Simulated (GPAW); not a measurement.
## STM contrast on WGe2N4 monolayer

The cell holds 7 atoms: 4 N, 2 Ge and 1 W. Its edges and angles: a = 2.983 Å, b = 2.983 Å, c = 25.595 Å, α = 90.0°, β = 90.0°, γ = 120.0°. Vacuum lies along c.

```xyz
7
Lattice="2.9835 0.0000 0.0000 -1.4917 2.5838 0.0000 0.0000 0.0000 25.5946" Properties=species:S:1:pos:R:3
N     0.0000    0.0000    9.0000
Ge    0.0000    1.7225    9.6712
N     0.0000    1.7225   11.5653
W     0.0000    0.0000   12.7973
N     0.0000    1.7225   14.0293
Ge    0.0000    1.7225   15.9234
N     0.0000    0.0000   16.5946
```

```
method                                                                              : GPAW, PAW setups; slab in vacuum (and 1 further level or step)
program                                                                             : GPAW 26.7.0
settings of one run                                                                 : mode pw, cutoff 500 eV, PBE, k mesh (12, 12), fermi-dirac smearing, smearing width 0.05 eV, nbands 200, dipole on, probe 6.8 Å, height 3.5 Å, vac 9 Å, STM (-2, -1, 1.5) V
cost                                                                                : 2 runs, 30 min in all on 1 thread of Arm Neoverse V1, shared host (the runs of this entry)
notes                                                                               : The levels nearest the Fermi level on the mesh lie 1.73 eV apart, so the slab is gapped there: the smearing puts the Fermi level inside the gap, and from either face the ionisation energy is the work function plus 0.89 eV. Both are Kohn-Sham levels on the mesh, and semilocal gaps are too small, so the affinity tends to come out too large and the ionisation energy too small. The images are of Tersoff-Hamann type: an s-wave tip, no tip-sample forces, heights closer than in a microscope. The layer’s cell and atoms come from the relaxation; spin-orbit coupling and temperature are left out.
work function, upper and lower face (Fermi level placed in the gap by the smearing) : 4.726 and 4.706 eV
ionisation energy from the upper face (highest filled level on the mesh)            : 5.62 eV
electron affinity from the upper face (lowest empty Kohn-Sham level on the mesh)    : 3.89 eV
dipole along the normal                                                             : 7.7e-4 e Å, near the numerical noise
corrugation at -2 V                                                                 : 0.119 Å as printed, 0.024 Å or less without short-wave noise
corrugation at -1 V                                                                 : 0.249 Å as printed, 0.014 Å or less without short-wave noise
corrugation at 1.5 V                                                                : 0.0454 Å as printed, 0.024 Å or less without short-wave noise
```

At -2 V, -1 V and 1.5 V GPAW's map carries short-wave noise, which can't be real at this height: without waves under 1.5 Å it spans 0.024 Å against 0.12 Å printed, 0.014 Å against 0.25 Å printed and 0.024 Å against 0.045 Å printed. The reading below uses the filtered value, which may still be too high. In GPAW's constant-current maps the tip height varies by under 0.05 Å at every bias shown (0.024 Å at most), which is near the numerical ripple of the maps: an s-wave tip would see an almost flat surface. Negative sample bias images filled states, positive bias empty ones.

[Logs are printed without paths, hosts, clocks, repeated set-up lines and the standing remarks that a program may print on its own settings, such as how far it seeks lower states.]

[Hosts, paths, dates, database ids (printed as entryN), source tags and the programs' standing remarks are cut or masked in the printed files.]
